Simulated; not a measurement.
## From HSE06 to G0W0: H6PbCI3N (CH3NH3PbI3)

Wanted: the gap of H6PbCI3N (CH3NH3PbI3) with a many-body correction, and the time that it takes.

Main program and level: unnamed code; HSE06, then G0W0 on it, plane waves, PAW.

Most raw output is cut from this account.

The structure was built from a prototype and need not be the compound's stable phase.

In doubt: masses and optical values from hybrid runs of this build are listed as unsure (step 3), which bears on the screening that GW takes from such a start.

### 1. The structure

The cell holds 12 atoms: 1 C, 1 N, 6 H, 1 Pb and 3 I. Its edges and angles: a = 6.201 Å, b = 6.271 Å, c = 6.109 Å, α = 90.1°, β = 89.9°, γ = 89.6°.

The structure was relaxed with PBEsol-D3(BJ). The runs that relaxed it are not among those shown. Spin-orbit coupling is left out unless a step names it. The default PAW set here is soft_2. Its files were made with PBE.

### 2. The starting point: HSE06

HSE06 mixes in a quarter of exact exchange at short range.

This step: DFT, HSE06, plane waves, PAW.

Input file input.yaml:

```yaml
crystal:
  lattice:
    - [6.2011612532, 0.0214916833, 0.0032272617]
    - [0.0214916833, 6.2709941061, -0.0028709233]
    - [0.0032272617, -0.0028709233, 6.1090437724]
  atoms:
    - { symbol: C, position: [0.9112110935, 0.9576718953, 0.9996988103] }
    - { symbol: "N", position: [0.126346717, 0.0579547956, 0.0002658709] }
    - { symbol: H, position: [0.9323985377, 0.783606171, 0.9983685453] }
    - { symbol: H, position: [0.2162203099, 1.015149571, 0.8617758637] }
    - { symbol: H, position: [0.823409493, 0.0090650962, 0.8525145161] }
    - { symbol: H, position: [0.118950993, 0.2237687831, 0.0012519658] }
    - { symbol: H, position: [0.8233506839, 0.0072511031, 0.1477688963] }
    - { symbol: H, position: [0.2160093061, 1.0138886177, 0.1381943464] }
    - { symbol: Pb, position: [0.4884799531, 0.4861077303, 0.4999309968] }
    - { symbol: I, position: [0.4222418864, 0.5429610874, -2.66964e-05] }
    - { symbol: I, position: [0.4383537462, -0.0159519279, 0.5001482389] }
    - { symbol: I, position: [-0.0264469183, 0.4177691413, 0.4998244199] }
kpoints:
  mp_grid: { grid: [2, 2, 2] }
  band_path:
    path: [[0.0, 0.0, 0.0], [0.5, 0.0, 0.0], [0.5, 0.5, 0.0], [0.5, 0.5, 0.5]]
    npoints: 1
hamiltonian:
  xc: hse06
scf:
  occupations: { method: fixed }
  n_extra_bands: 8
output:
  eigenvalues: true
```

Command:

```sh
> dft run input.yaml --threads 3 --pin off --max-ram 92160MiB --backend cuda --events-out ev --progress --plain --runs-dir out --devices 1 --max-vram 13GiB  # rebuilt from the run's record
```

It took 19 s on 1 × NVIDIA H100 80GB HBM3 (shared by 6 runs) with 3 threads of AMD EPYC 7R13 (Zen 3), shared host; peak memory 1.3 GiB; 28 s of CPU time.

Numbers from this step:

```yaml
gap: 2.270 eV
valence_top_at: R
conduction_bottom_at: R
least_direct_gap: 2.270 eV
exact_exchange_fraction: 0.25
```

Over mesh and listed points the gap is 2.270 eV, direct, at k = (0.500, 0.500, 0.500).

### 3. The quasiparticle correction

G0W0 replaces the xc potential by a self-energy built once from the orbitals of the start. Levels are corrected in the window of bands that the input names, at points of the mesh.

This step: G0W0 on HSE06, plane waves, PAW.

Edit input.yaml of step 2 so:

```diff
@@ -19,6 +19,3 @@
 kpoints:
-  mp_grid: { grid: [2, 2, 2] }
-  band_path:
-    path: [[0.0, 0.0, 0.0], [0.5, 0.0, 0.0], [0.5, 0.5, 0.0], [0.5, 0.5, 0.5]]
-    npoints: 1
+  mp_grid: { grid: [4, 4, 4] }
 hamiltonian:
@@ -27,4 +24,7 @@
   occupations: { method: fixed }
-  n_extra_bands: 8
-output:
-  eigenvalues: true
+gw:
+  n_empty_bands: 371
+  ecut_chi: 78
+  qp_bands: [v4, c4]
+  qp_kpoints: band_edges
+  screening: { model: contour_deformation }
```

Wall time 6.8 min (1 × NVIDIA H100 80GB HBM3 (shared by 6 runs) with 3 threads); peak memory 4.1 GiB; 9.2 min of CPU time.

Numbers from this step:

* bands summed: 411
* RPA ε∞ on this mesh (eigenvalues): 4.917, 4.966, 5.117
* plane waves in the screening matrix: 375
* q-points in the mesh: 64
* G0W0 gap over the corrected points: 2.704 eV
* k of the valence top: -0.5, -0.5, -0.5
* k of the conduction bottom: -0.5, -0.5, -0.5
* starting gap on the mesh: 2.206 eV
* Z at the valence top: 0.8003
* Z at the conduction bottom: 0.8069
* least direct G0W0 gap over the corrected points: 2.704 eV

Over 19 of 36 irreducible mesh points the G0W0 gap is 2.704 eV, direct, at k = (-0.500, -0.500, -0.500). The HSE06 gap of this run on the mesh is 2.206 eV. The two states that bound the G0W0 gap lie that far apart at the start, so the correction of the gap is 2.704 − 2.206 = +0.498 eV. The start of this run differs from the step before in mesh (2×2×2 and 4×4×4).

Labels follow the order of the start: v1 is the top filled band, c1 the lowest empty one; levels that stay degenerate share a row, the window can cut a multiplet, doubted levels are not marked in this list, bands outside the window were not corrected, and the list may be a part of the corrected levels. Levels before and after the correction, in eV, zero at the valence-band top of each column:

```csv
,conduction bottom,valence top
HSE06,2.21,0.00
G0W0,2.70,0.00
```

```csv
,level,occupation,energy (eV)
HSE06,(-0.5 -0.5 -0.5) v4,2,-1.342
HSE06,(-0.5 -0.5 -0.5) v3,2,-1.093
HSE06,(-0.5 -0.5 -0.5) v2,2,-1.061
HSE06,(-0.5 -0.5 -0.5) v1,2,0.000
HSE06,(-0.5 -0.5 -0.5) c1,0,2.206
HSE06,(-0.5 -0.5 -0.5) c2,0,2.304
HSE06,(-0.5 -0.5 -0.5) c3,0,2.572
HSE06,(-0.5 -0.5 -0.5) c4,0,5.118
G0W0,(-0.5 -0.5 -0.5) v4,2,-1.538
G0W0,(-0.5 -0.5 -0.5) v3,2,-1.303
G0W0,(-0.5 -0.5 -0.5) v2,2,-1.255
G0W0,(-0.5 -0.5 -0.5) v1,2,0.000
G0W0,(-0.5 -0.5 -0.5) c1,0,2.704
G0W0,(-0.5 -0.5 -0.5) c2,0,2.816
G0W0,(-0.5 -0.5 -0.5) c3,0,3.080
G0W0,(-0.5 -0.5 -0.5) c4,0,5.612
```

The parts of the quasiparticle energy for the two states that bound the G0W0 gap, in eV on the run's own scale (QP = start + Σx + Σc − Vxc, with Σc at the quasiparticle energy):

```csv
edge,k,band,start,Σx,Σc,Vxc,Z,QP
valence top,"(-0.500, -0.500, -0.500)",40,3.548,−16.854,0.639,−16.020,0.800,3.353
conduction bottom,"(-0.500, -0.500, -0.500)",41,5.754,−8.473,−2.966,−11.742,0.807,6.057
```

For a hybrid start, Vxc holds its share of exact exchange.

### 4. Spin-orbit coupling in HSE06

This run has two-component orbitals with spin-orbit coupling.

This step: DFT, HSE06 with spin-orbit coupling, plane waves, PAW.

Edit input.yaml of step 3 so:

```diff
@@ -19,3 +19,6 @@
 kpoints:
-  mp_grid: { grid: [4, 4, 4] }
+  mp_grid: { grid: [2, 2, 2] }
+  band_path:
+    path: [[0.0, 0.0, 0.0], [0.5, 0.0, 0.0], [0.5, 0.5, 0.0], [0.5, 0.5, 0.5]]
+    npoints: 1
 hamiltonian:
@@ -24,7 +27,7 @@
   occupations: { method: fixed }
-gw:
-  n_empty_bands: 371
-  ecut_chi: 78
-  qp_bands: [v4, c4]
-  qp_kpoints: band_edges
-  screening: { model: contour_deformation }
+  n_extra_bands: 16
+magnetization:
+  noncollinear: true
+  spin_orbit: true
+output:
+  eigenvalues: true
```

Elapsed: 50 s, on 1 × NVIDIA H100 80GB HBM3 (shared by 6 runs) with 3 threads; peak memory 1.9 GiB.

Numbers from this step:

```yaml
gap: 1.201 eV
valence_top_at: R
conduction_bottom_at: R
least_direct_gap: 1.201 eV
exact_exchange_fraction: 0.25
```

Over mesh and listed points the gap is 1.201 eV, direct, at k = (0.500, 0.500, 0.500). HSE06+SOC against HSE06: 1.201 − 2.270 = −1.069 eV, with the same mesh, set of files (read in its fully relativistic form for the spin-orbit run) and cutoff, and both edges at the same k points. The spin-orbit run sees mesh and listed points alone, so its gap is an upper bound: the coupling can move an edge off these points, the more so as this crystal has no centre of inversion, and the change over the zone, its sign included where it is small, is not known.

### 5. Side by side

Each gap is the least one over the points named; times are wall times on shared hosts, not benchmarks. A G0W0 time includes the run's own self-consistent start. Runs with listed points see these and the mesh alone, so an edge that moves elsewhere is missed. Symmetry makes (0.500, 0.500, 0.500) and (-0.500, -0.500, -0.500) one point.

```csv
level,mesh,"files, cutoff","bands summed, screening",points,gap (eV),valence top,conduction bottom,least direct gap (eV),time
HSE06,2×2×2,"soft_2 PAW, 420 eV",-,mesh and listed points,2.270,"(0.500, 0.500, 0.500)","(0.500, 0.500, 0.500)",2.270,19 s
HSE06+SOC,2×2×2,"soft_2 PAW, 420 eV",-,mesh and listed points,1.201,"(0.500, 0.500, 0.500)","(0.500, 0.500, 0.500)",1.201,50 s
G0W0@HSE06,4×4×4,"soft_2 PAW, 420 eV","411, 78 eV",19 of 36 irreducible mesh points,2.704,"(-0.500, -0.500, -0.500)","(-0.500, -0.500, -0.500)",2.704,6.8 min
```

### 6. Results

| Quantity | Value |
| --- | --- |
| HSE06 gap over mesh and listed points | 2.270 eV, direct, at k = (0.500, 0.500, 0.500) |
| G0W0@HSE06 gap over 19 of 36 irreducible mesh points | 2.704 eV, direct, at k = (-0.500, -0.500, -0.500) |
| HSE06+SOC gap over mesh and listed points | 1.201 eV |
| GW settings | 4×4×4 mesh, 371 empty bands, screening to 78 eV |
| known limits | finite bands, screening cutoff and k mesh; no spin-orbit coupling in G0W0 |

In words: Over 19 of 36 irreducible mesh points the G0W0 gap is 2.704 eV, direct, at k = (-0.500, -0.500, -0.500). The HSE06 gap of this run on the mesh is 2.206 eV. The two states that bound the G0W0 gap lie that far apart at the start, so the correction of the gap is 2.704 − 2.206 = +0.498 eV. The valence state moves by 3.353 − 3.548 = −0.195 eV and the conduction state by 6.057 − 5.754 = +0.303 eV, on the run's own scale; how far single levels stand from their limit in bands is not shown. Both edges that HSE06 shows over mesh and listed points lie at k points where levels were corrected. Levels at other points were not corrected, so a lower G0W0 gap elsewhere in the zone is not ruled out. No second run with other bands and screening cutoff is shown, so the distance to the basis limit is not known. On another start, G0W0@PBEsol runs of this series (4×4×4 mesh, soft_2 PAW; not shown as steps) give 2.317 eV with 242 bands and 52 eV and 2.483 eV with 839 bands and 130 eV. G0W0 on other starts in this series, not shown as steps and not all at these settings: 2.317 eV on PBEsol (4×4×4, soft_2 PAW, 242 bands, 52 eV). HSE06+SOC against HSE06: 1.201 − 2.270 = −1.069 eV, with the same mesh, set of files (read in its fully relativistic form for the spin-orbit run) and cutoff, and both edges at the same k points. The spin-orbit run sees mesh and listed points alone, so its gap is an upper bound: the coupling can move an edge off these points, the more so as this crystal has no centre of inversion, and the change over the zone, its sign included where it is small, is not known. What spin-orbit coupling does to the G0W0 levels was not computed, so no sum with the G0W0 gap is formed. The G0W0 runs are scalar-relativistic. No pair of G0W0 runs that differ in the mesh alone is shown (4×4×4 is a supercell whose nearest images lie 24 Å apart), so the error from the mesh is not known here. G0W0 is shown with one set of atomic data (soft_2 PAW), so the error from the files is not known here.

[Paths, hosts, dates, memory and timing lines, banners, echoed tables and standing remarks are left out of the program output.]

[Logs are printed without paths, hosts, clocks, repeated set-up lines and the standing remarks that a program may print on its own settings, such as how far it seeks lower states.]

[Runs of the session that timed out or met a known fault of the program may be left out.]

[Cells called generated may have been cut or substituted from an entry of the Crystallography Open Database or the Materials Project.]

[Hosts, paths, dates, database ids (printed as entryN), source tags and the programs' standing remarks are cut or masked in the printed files.]

[Where an RPA ε∞ is given, it is that of the G0W0 mesh and is not shown converged in it. Names of k-points follow the symmetry that the program found, which can be lower than the space group named. Band edges on a path are those of the sampled points; other points can move an edge, and change direct to indirect where valleys lie close.]

[Hybrid gaps are those of their k-mesh and are not shown converged in it.]
